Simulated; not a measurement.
# A low-energy model for CaVO3 (cubic perovskite) (Pm-3m): bands, U and J

Wanted: the parameters of a Hubbard-Kanamori model for CaVO3 (cubic perovskite) (Pm-3m).

Main program and level: unnamed code; non-magnetic LDA, then constrained RPA, plane waves, PAW.

The structure was built from a prototype and need not be the compound's stable phase.

## Step 1: Set-up

The structure is cubic, space group Pm-3m (No. 221). The conventional cell has a = 3.717 Å, b = 3.717 Å, c = 3.717 Å, α = 90.00°, β = 90.00°, γ = 90.00°. Nearest to Ca lie 12 O at 2.63 Å. Nearest to V lie 6 O at 1.86 Å. Nearest to O lie 2 V at 1.86 Å and 4 Ca at 2.63 Å. Farther neighbours and most contacts between anions are not listed.

Coordinates:

```cif
data_structure
_symmetry_space_group_name_H-M 'P 1'
_symmetry_Int_Tables_number 1
_cell_length_a 3.7169
_cell_length_b 3.7169
_cell_length_c 3.7169
_cell_angle_alpha 90.000
_cell_angle_beta 90.000
_cell_angle_gamma 90.000
_cell_volume 51.35
loop_
_atom_site_label
_atom_site_type_symbol
_atom_site_fract_x
_atom_site_fract_y
_atom_site_fract_z
_atom_site_occupancy
Ca1 Ca 0.00000 0.00000 0.00000 1
V2 V 0.50000 0.50000 0.50000 1
O3 O 0.50000 0.50000 0.00000 1
O4 O 0.50000 0.00000 0.50000 1
O5 O 0.00000 0.50000 0.50000 1
```

The structure was relaxed with LDA. The structure type comes from a generator and need not be one that this composition takes. The structure was generated from a model, not taken from a measurement. The runs that relaxed it are not among those shown. The program's search for lower electronic states was switched off, so nothing shows that the state found is the lowest. The default PAW set here is soft_2. Its files were made with PBE.

## Step 2: LDA bands and orbital weights

This step: DFT, LDA, plane waves, PAW.

Contents of input.yaml:

```yaml
crystal:
  lattice:
    - [0.0, -3.71685633, 0.0]
    - [0.0, 0.0, 3.71685633]
    - [-3.71685633, 0.0, 0.0]
  atoms:
    - { symbol: Ca, position: [0.0, 0.0, 0.0] }
    - { symbol: V, position: [0.5, 0.5, 0.5] }
    - { symbol: O, position: [0.5, 0.5, 0.0] }
    - { symbol: O, position: [0.5, 0.0, 0.5] }
    - { symbol: O, position: [0.0, 0.5, 0.5] }
kpoints:
  mp_grid: { grid: [6, 6, 6] }
  band_path:
    path:
      - [[0.0, 0.0, 0.0], [0.0, 0.5, 0.0], [0.5, 0.5, 0.0], [0.0, 0.0, 0.0], [0.5, 0.5, 0.5], [0.0, 0.5, 0.0]]
      - [[0.5, 0.5, 0.5], [0.5, 0.5, 0.0]]
    npoints: 10
hamiltonian:
  xc: lda
scf:
  occupations: { method: gaussian, width: 0.08 }
  n_extra_bands: 19
  max_iter: 150
  lower_state_search: "off"
output:
  eigenvalues: true
  forces: true
  stress: true
  fatbands: true
  write_density: true
  write_potential: true
  elf: true
  volumetric_format: npy
```

Started as:

```console
dft run input.yaml --threads 4 --pin off --max-ram 14745MiB --backend cpu --events-out ev --progress --plain --runs-dir out
```

Numbers of over 12 decimals in the logs are rounded to 6 here.

The program printed:

```text
scf.n_extra_bands = 19 over 21 filled bands (N_el = 41.0): the run solves 40 bands
Engine: dft, aarch64-unknown-linux-gnu
Pseudopotentials: kind: paw
Pseudopotential: Ca, paw, valence charge 10, recommended cutoff 420 eV (normal), Ca.paw
Pseudopotential: V, paw, valence charge 13, recommended cutoff 420 eV (normal), V.paw
Pseudopotential: O, paw, valence charge 6, recommended cutoff 420 eV (normal), O.paw
Functional definition: SPW92
  exchange = slater_x
  correlation = pw_c
Crystal: 5 atoms, lattice volume = 51.348 Å³
Basis set: ecut = 420 eV, 1021 PW (Γ)
Bands: 40, of which v1, the nominal top of the filled ones, is band 21 counted from 1 (20 counted from 0)
Symmetry: 48 space group operations
Space group: Pm-3m (ITA 221), of the structure as read, at distance tolerance 3.7e-5 Å
k-points: 20 of 216
Non-local potential: Ca, projectors of the file, l = 0: 3, l = 1: 2, l = 2: 2
Non-local potential: V, projectors of the file, l = 0: 3, l = 1: 2, l = 2: 3, l = 3: 1
Non-local potential: O, projectors of the file, l = 0: 2, l = 1: 2, l = 2: 1
PAW form: soft (Blöchl's): semilocal exchange-correlation on the pseudo side does not see the compensation charge
PAW frozen core: Ca, regenerated for the run's functional, and the local potential with it (the file was generated under x = pbe(κ = 0.804, μ = 0.219515), c = pbe(β = 0.066725))
PAW frozen core: V, regenerated for the run's functional, and the local potential with it (the file was generated under x = pbe(κ = 0.804, μ = 0.219515), c = pbe(β = 0.066725))
PAW frozen core: O, regenerated for the run's functional, and the local potential with it (the file was generated under x = pbe(κ = 0.804, μ = 0.219515), c = pbe(β = 0.066725))
PAW one-centre angular grid: Ca, 110 points (default); XC on 64 Gauss nodes
PAW one-centre angular grid: V, 590 points (default); XC on 64 Gauss nodes
PAW one-centre angular grid: O, 110 points (default); XC on 64 Gauss nodes
Initial density: superposition of atomic densities (neutral atoms: chi_scale 0, normalization atom), corrected by the library's trained network
Initial wavefunctions: pseudopotential atomic-orbital guess
Functional: x = slater, c = lda
SCF iter   1: F=—  HF=-6305.736530 eV  |F-HF|=—  |Δ(HF+E_count)|=         —  Δρ=2.02e-2  dr2=1.87e-1  ethr=1.77e-3  ⟨swp⟩=7.0  Hψ=3822  notcnv=0  defer=107
preconditioner: auto → Resta (q_TF=auto, 2.628 Å⁻¹)  ε∞=3.1  [insulator: Δε(μ)=0.090 eV  Ē_g=19.839 eV  σ=0.080 eV  W_gap=0.53  n_scr=18 (ndim 8)  ℏωp=28.9 eV  f_vac=0.000  D(μ)=1.89/eV (n_scr^D=18)  ε∞_Penn≈3.1]
SCF iter   2: F=—  HF=-6305.701388 eV  |F-HF|=—  |Δ(HF+E_count)|=   3.51e-2  Δρ=9.77e-3  dr2=4.88e-2  ethr=4.56e-4  ⟨swp⟩=2.0  Hψ=1060  notcnv=0  defer=212
SCF iter   3: F=—  HF=-6305.691083 eV  |F-HF|=—  |Δ(HF+E_count)|=   1.03e-2  Δρ=1.25e-3  dr2=5.61e-4  ethr=1.19e-4  ⟨swp⟩=2.0  Hψ=716  notcnv=0  defer=212
SCF iter   4: F=—  HF=-6305.690992 eV  |F-HF|=—  |Δ(HF+E_count)|=   9.03e-5  Δρ=2.28e-4  dr2=2.57e-5  ethr=1.37e-6  ⟨swp⟩=2.5  Hψ=823  notcnv=0  defer=212
SCF iter   5: F=—  HF=-6305.690976 eV  |F-HF|=—  |Δ(HF+E_count)|=   1.63e-5  Δρ=3.36e-5  dr2=5.20e-7  ethr=6.26e-8  ⟨swp⟩=2.0  Hψ=791  notcnv=0  defer=215
SCF iter   6: F=-6305.690976 eV  HF=-6305.690976 eV  |F-HF|=1.51e-8  |Δ(HF+E_count)|=   9.28e-8  Δρ=7.52e-6  dr2=4.07e-8  ethr=2.44e-10  ⟨swp⟩=14.0  Hψ=5514  notcnv=0
SCF 1 converged in 6 iterations: F = -6305.690976 eV  dr2 = 4.07e-8
  greatest PAW one-centre occupation: 1.000 electrons in one spin orbital (limit 2), on the V atom at site 1 (counted from 0), in its partial waves of l = 0
NSCF: frozen V_eff on 62 k-points
SCF converged after 6 iterations
Free energy (F): -6305.690976 eV
Harris-Foulkes:  -6305.690976 eV  (|F-HF|=1.51e-8)
Internal energy: -6305.684628 eV  (E = F + TS)
E sigma→0 (E₀):  -6305.687802 eV
Entropy (-TS):   -0.006348 eV (-1.270 meV/atom)
Fermi energy:    12.518441 eV
--- Per-component energies (eV) ---
  E_band       = -269.377425
  E_kinetic    = 1143.281854
  E_local      = -2617.126623  (includes V_loc(G=0)·N_el)
  E_nonlocal   = 170.588202
  E_hartree    = 1011.818023
  E_xc         = -485.816551
  E_vxc        = -619.536484  (∫ρ·V_xc dr)
  E_paw        = -2316.540926  (= ΣΔE_a)
  E_vpaw       = -370.234160  (= ΣTr[D̂ρ^β])
  E_aug_tail   = 0.007774  (compensation charges beyond the density's cutoff)
  E_ewald      = -3212.816461
  E_core_change = 0.920080  (= ΣΔE_core)
  E_smearing   = -0.006348  (= −TS)
  E_closure    = -0.000000  (closes the sum)
  Σ components = -6305.690976   (vs F -6305.690976, Δ=0.00e0)
--- Forces (eV/Å), atoms counted from 1 ---
  atom   1  Ca     0.00000000     0.00000000     0.00000000
  atom   2  V     -0.00000000    -0.00000000     0.00000000
  atom   3  O     -0.00000000    -0.00000000     0.00000000
  atom   4  O     -0.00000000     0.00000000     0.00000000
  atom   5  O     -0.00000000     0.00000000     0.00000000
  max |Σ_I F_I| component: 1.08e-28 eV/Å
--- Stress (GPa, compression-positive) ---
        0.006709       0.000000       0.000000
        0.000000       0.006709       0.000000
        0.000000       0.000000       0.006709
  P = ⅓ Tr σ = 0.0067 GPa (0.067 kbar)
--- Band table (eV; the first three rows and the last of 20) ---
  k-point 0: bands = [... 17 lower, 9.8891, 9.8891, 9.8891, 11.4573, 11.4573, 11.4573, 14.1877, 14.1877, ... 15 higher]
  k-point 1: bands = [... 17 lower, 8.9755, 9.7088, 9.7088, 11.4974, 12.2085, 12.2085, 14.2252, 15.0349, ... 15 higher]
  k-point 2: bands = [... 17 lower, 8.2462, 9.5650, 9.5650, 11.5801, 13.2861, 13.2861, 14.2586, 16.2186, ... 15 higher]
  k-point 19: bands = [... 17 lower, 10.3899, 10.3899, 10.3899, 14.3385, 14.3385, 14.3385, 16.5703, 16.5703, ... 15 higher]
```

Wall time 2.8 s (4 threads of Arm Neoverse V1, shared host); peak memory 0.36 GiB.

In the SCF lines HF is the Harris–Foulkes energy and dr2 the Hartree energy of the density residual, in eV; the loop may stop once dr2 is under the threshold and the program's other checks hold. Hψ counts applications of the Hamiltonian.

Numbers from this step:

| Property | Result |
| --- | --- |
| pressure | 0.006709 GPa |

Electronic bands along the path, in eV, zero at the Fermi level:

| point | band 17 | band 18 | band 19 | band 20 | band 21 | band 22 | band 23 | band 24 |
| --- | --- | --- | --- | --- | --- | --- | --- | --- |
| Γ | -3.51 | -2.63 | -2.63 | -2.63 | -1.06 | -1.06 | -1.06 | 1.67 |
| halfway | -4.21 | -4.04 | -2.89 | -2.89 | -0.98 | 0.26 | 0.26 | 1.73 |
| X | -5.18 | -4.48 | -3.01 | -3.01 | -0.90 | 1.23 | 1.23 | 1.75 |
| halfway | -4.57 | -3.99 | -3.79 | -2.95 | 0.29 | 1.22 | 1.24 | 2.64 |
| M | -4.31 | -4.31 | -4.25 | -2.25 | 1.20 | 1.20 | 1.54 | 2.93 |
| halfway | -4.19 | -3.92 | -3.53 | -3.06 | 0.18 | 0.37 | 0.58 | 2.49 |
| Γ | -3.51 | -2.63 | -2.63 | -2.63 | -1.06 | -1.06 | -1.06 | 1.67 |
| halfway | -5.48 | -3.29 | -3.29 | -2.86 | 0.62 | 0.72 | 0.72 | 4.22 |
| R | -7.13 | -2.13 | -2.13 | -2.13 | 1.82 | 1.82 | 1.82 | 4.05 |
| halfway | -5.53 | -3.25 | -3.17 | -2.77 | 0.79 | 1.32 | 1.36 | 4.20 |
| X | -5.18 | -4.48 | -3.01 | -3.01 | -0.90 | 1.23 | 1.23 | 1.75 |
| jump to R | -7.13 | -2.13 | -2.13 | -2.13 | 1.82 | 1.82 | 1.82 | 4.05 |
| halfway | -5.95 | -2.97 | -2.97 | -2.19 | 1.44 | 1.44 | 1.67 | 4.24 |
| M | -4.31 | -4.31 | -4.25 | -2.25 | 1.20 | 1.20 | 1.54 | 2.93 |

Of the projections kept (V 3d, O 2p), the largest for each band there; the rest of the weight can lie on other orbitals:

| point | band 17 | band 18 | band 19 | band 20 | band 21 | band 22 | band 23 | band 24 |
| --- | --- | --- | --- | --- | --- | --- | --- | --- |
| Γ | O 2p 0.99 | O 2p 0.98 | O 2p 0.98 | O 2p 0.98 | V 3d 0.97 | V 3d 0.97 | V 3d 0.97 | V 3d 0.72 |
| X | O 2p 0.80 | O 2p 0.92 | O 2p 0.97 | O 2p 0.97 | V 3d 1.00 | V 3d 0.71 | V 3d 0.71 | V 3d 0.83 |
| M | O 2p 0.96 | O 2p 0.96 | O 2p 0.95 | O 2p 0.98 | V 3d 0.73 | V 3d 0.73 | V 3d 0.70 | V 3d 0.73 |
| Γ | O 2p 0.99 | O 2p 0.98 | O 2p 0.98 | O 2p 0.98 | V 3d 0.97 | V 3d 0.97 | V 3d 0.97 | V 3d 0.72 |
| R | O 2p 0.71 | O 2p 1.00 | O 2p 1.00 | O 2p 1.00 | V 3d 0.71 | V 3d 0.71 | V 3d 0.71 | - |
| X | O 2p 0.80 | O 2p 0.92 | O 2p 0.97 | O 2p 0.97 | V 3d 1.00 | V 3d 0.71 | V 3d 0.71 | V 3d 0.83 |

Valence density in the ac plane at fractional y = 0.500, with atoms of V and O within 0.2 Å of it. It is the smooth field of the valence electrons, not physical close to the nuclei.

Values in e/Å³, 14 rows by 14 columns, each cell a mean:
```
 0  0  0  0  1  2  5  6  4  2  1  0  0  0
 0  0  0  0  1  1  3  3  2  1  0  0  0  0
 0  0  0  0  0  1  1  1  1  1  0  0  0  0
 1  1  0  0  0  1  1  1  1  0  0  0  0  1
 2  2  1  0  1  1  3  4  3  1  0  1  1  2
 5  4  2  1  1  4  9 10  7  3  1  1  2  4
 7  5  2  1  2  6 12 15 10  4  1  1  3  6
 6  4  2  1  1  5 10 12  9  3  1  1  3  5
 3  2  1  1  1  2  5  6  4  1  1  1  1  2
 1  1  0  0  0  1  1  2  1  1  0  0  1  1
 0  0  0  0  0  1  1  1  1  0  0  0  0  0
 0  0  0  0  0  1  2  2  2  1  0  0  0  0
 0  0  0  0  1  2  4  5  4  2  1  0  0  0
 0  0  0  0  1  3  6  7  5  2  1  0  0  0
```
Columns run along a (3.7 Å), rows up along c (3.7 Å). Atoms in or near the plane, at fractional coordinates: V at (0.50, 0.50), O at (0.50, 0.00), O at (0.00, 0.50).

Electrostatic potential energy in the ac plane at fractional y = 0.500, with atoms of V and O within 0.2 Å of it. With pseudopotentials it is smooth inside the atoms' cores, unlike the true potential.

Values in eV, 14 rows by 14 columns, each cell a mean:
```
 14  14  15  14   9 -14 -31 -37 -27  -7  12  15  15  14
 15  15  15  15  13   1 -16 -20 -12   5  13  15  15  15
 14  15  15  14  12   9   3   0   4  10  13  14  15  15
 11  12  13  12   8   0  -8 -10  -6   2   9  13  13  12
-11  -4   8   9   0 -14 -20 -21 -19 -11   2  10   5  -7
-32 -25  -7   4 -10 -20 -19 -17 -20 -19  -6   4 -12 -27
-40 -33 -16   1 -14 -21 -15 -13 -17 -21 -10   0 -20 -37
-36 -29 -11   3 -12 -21 -17 -15 -19 -20  -8   3 -16 -31
-18 -11   4   8  -3 -17 -21 -21 -20 -14   0   9   1 -14
  7  10  13  11   7  -3 -12 -14 -10   0   8  12  13   9
 14  14  14  13  11   8   3   1   4   9  12  14  15  14
 15  15  15  14  13   4 -11 -16  -7   8  13  15  15  15
 14  14  15  14  10 -11 -29 -33 -25  -4  12  15  15  14
 14  14  15  14   7 -18 -36 -40 -32 -11  11  14  15  14
```
Columns run along a (3.7 Å; values clipped at the 3rd and 97th percentile), rows up along c (3.7 Å). Atoms in or near the plane, at fractional coordinates: V at (0.50, 0.50), O at (0.50, 0.00), O at (0.00, 0.50).

(Continued in part 2 of 2.)

[Paths, hosts, dates, memory and timing lines, banners, echoed tables and standing remarks are left out of the program output.]

[Logs are printed without paths, hosts, clocks, repeated set-up lines and the standing remarks that a program may print on its own settings, such as how far it seeks lower states.]

[Runs of the session that timed out or met a known fault of the program may be left out.]

[Hosts, paths, dates, database ids (printed as entryN), source tags and the programs' standing remarks are cut or masked in the printed files.]
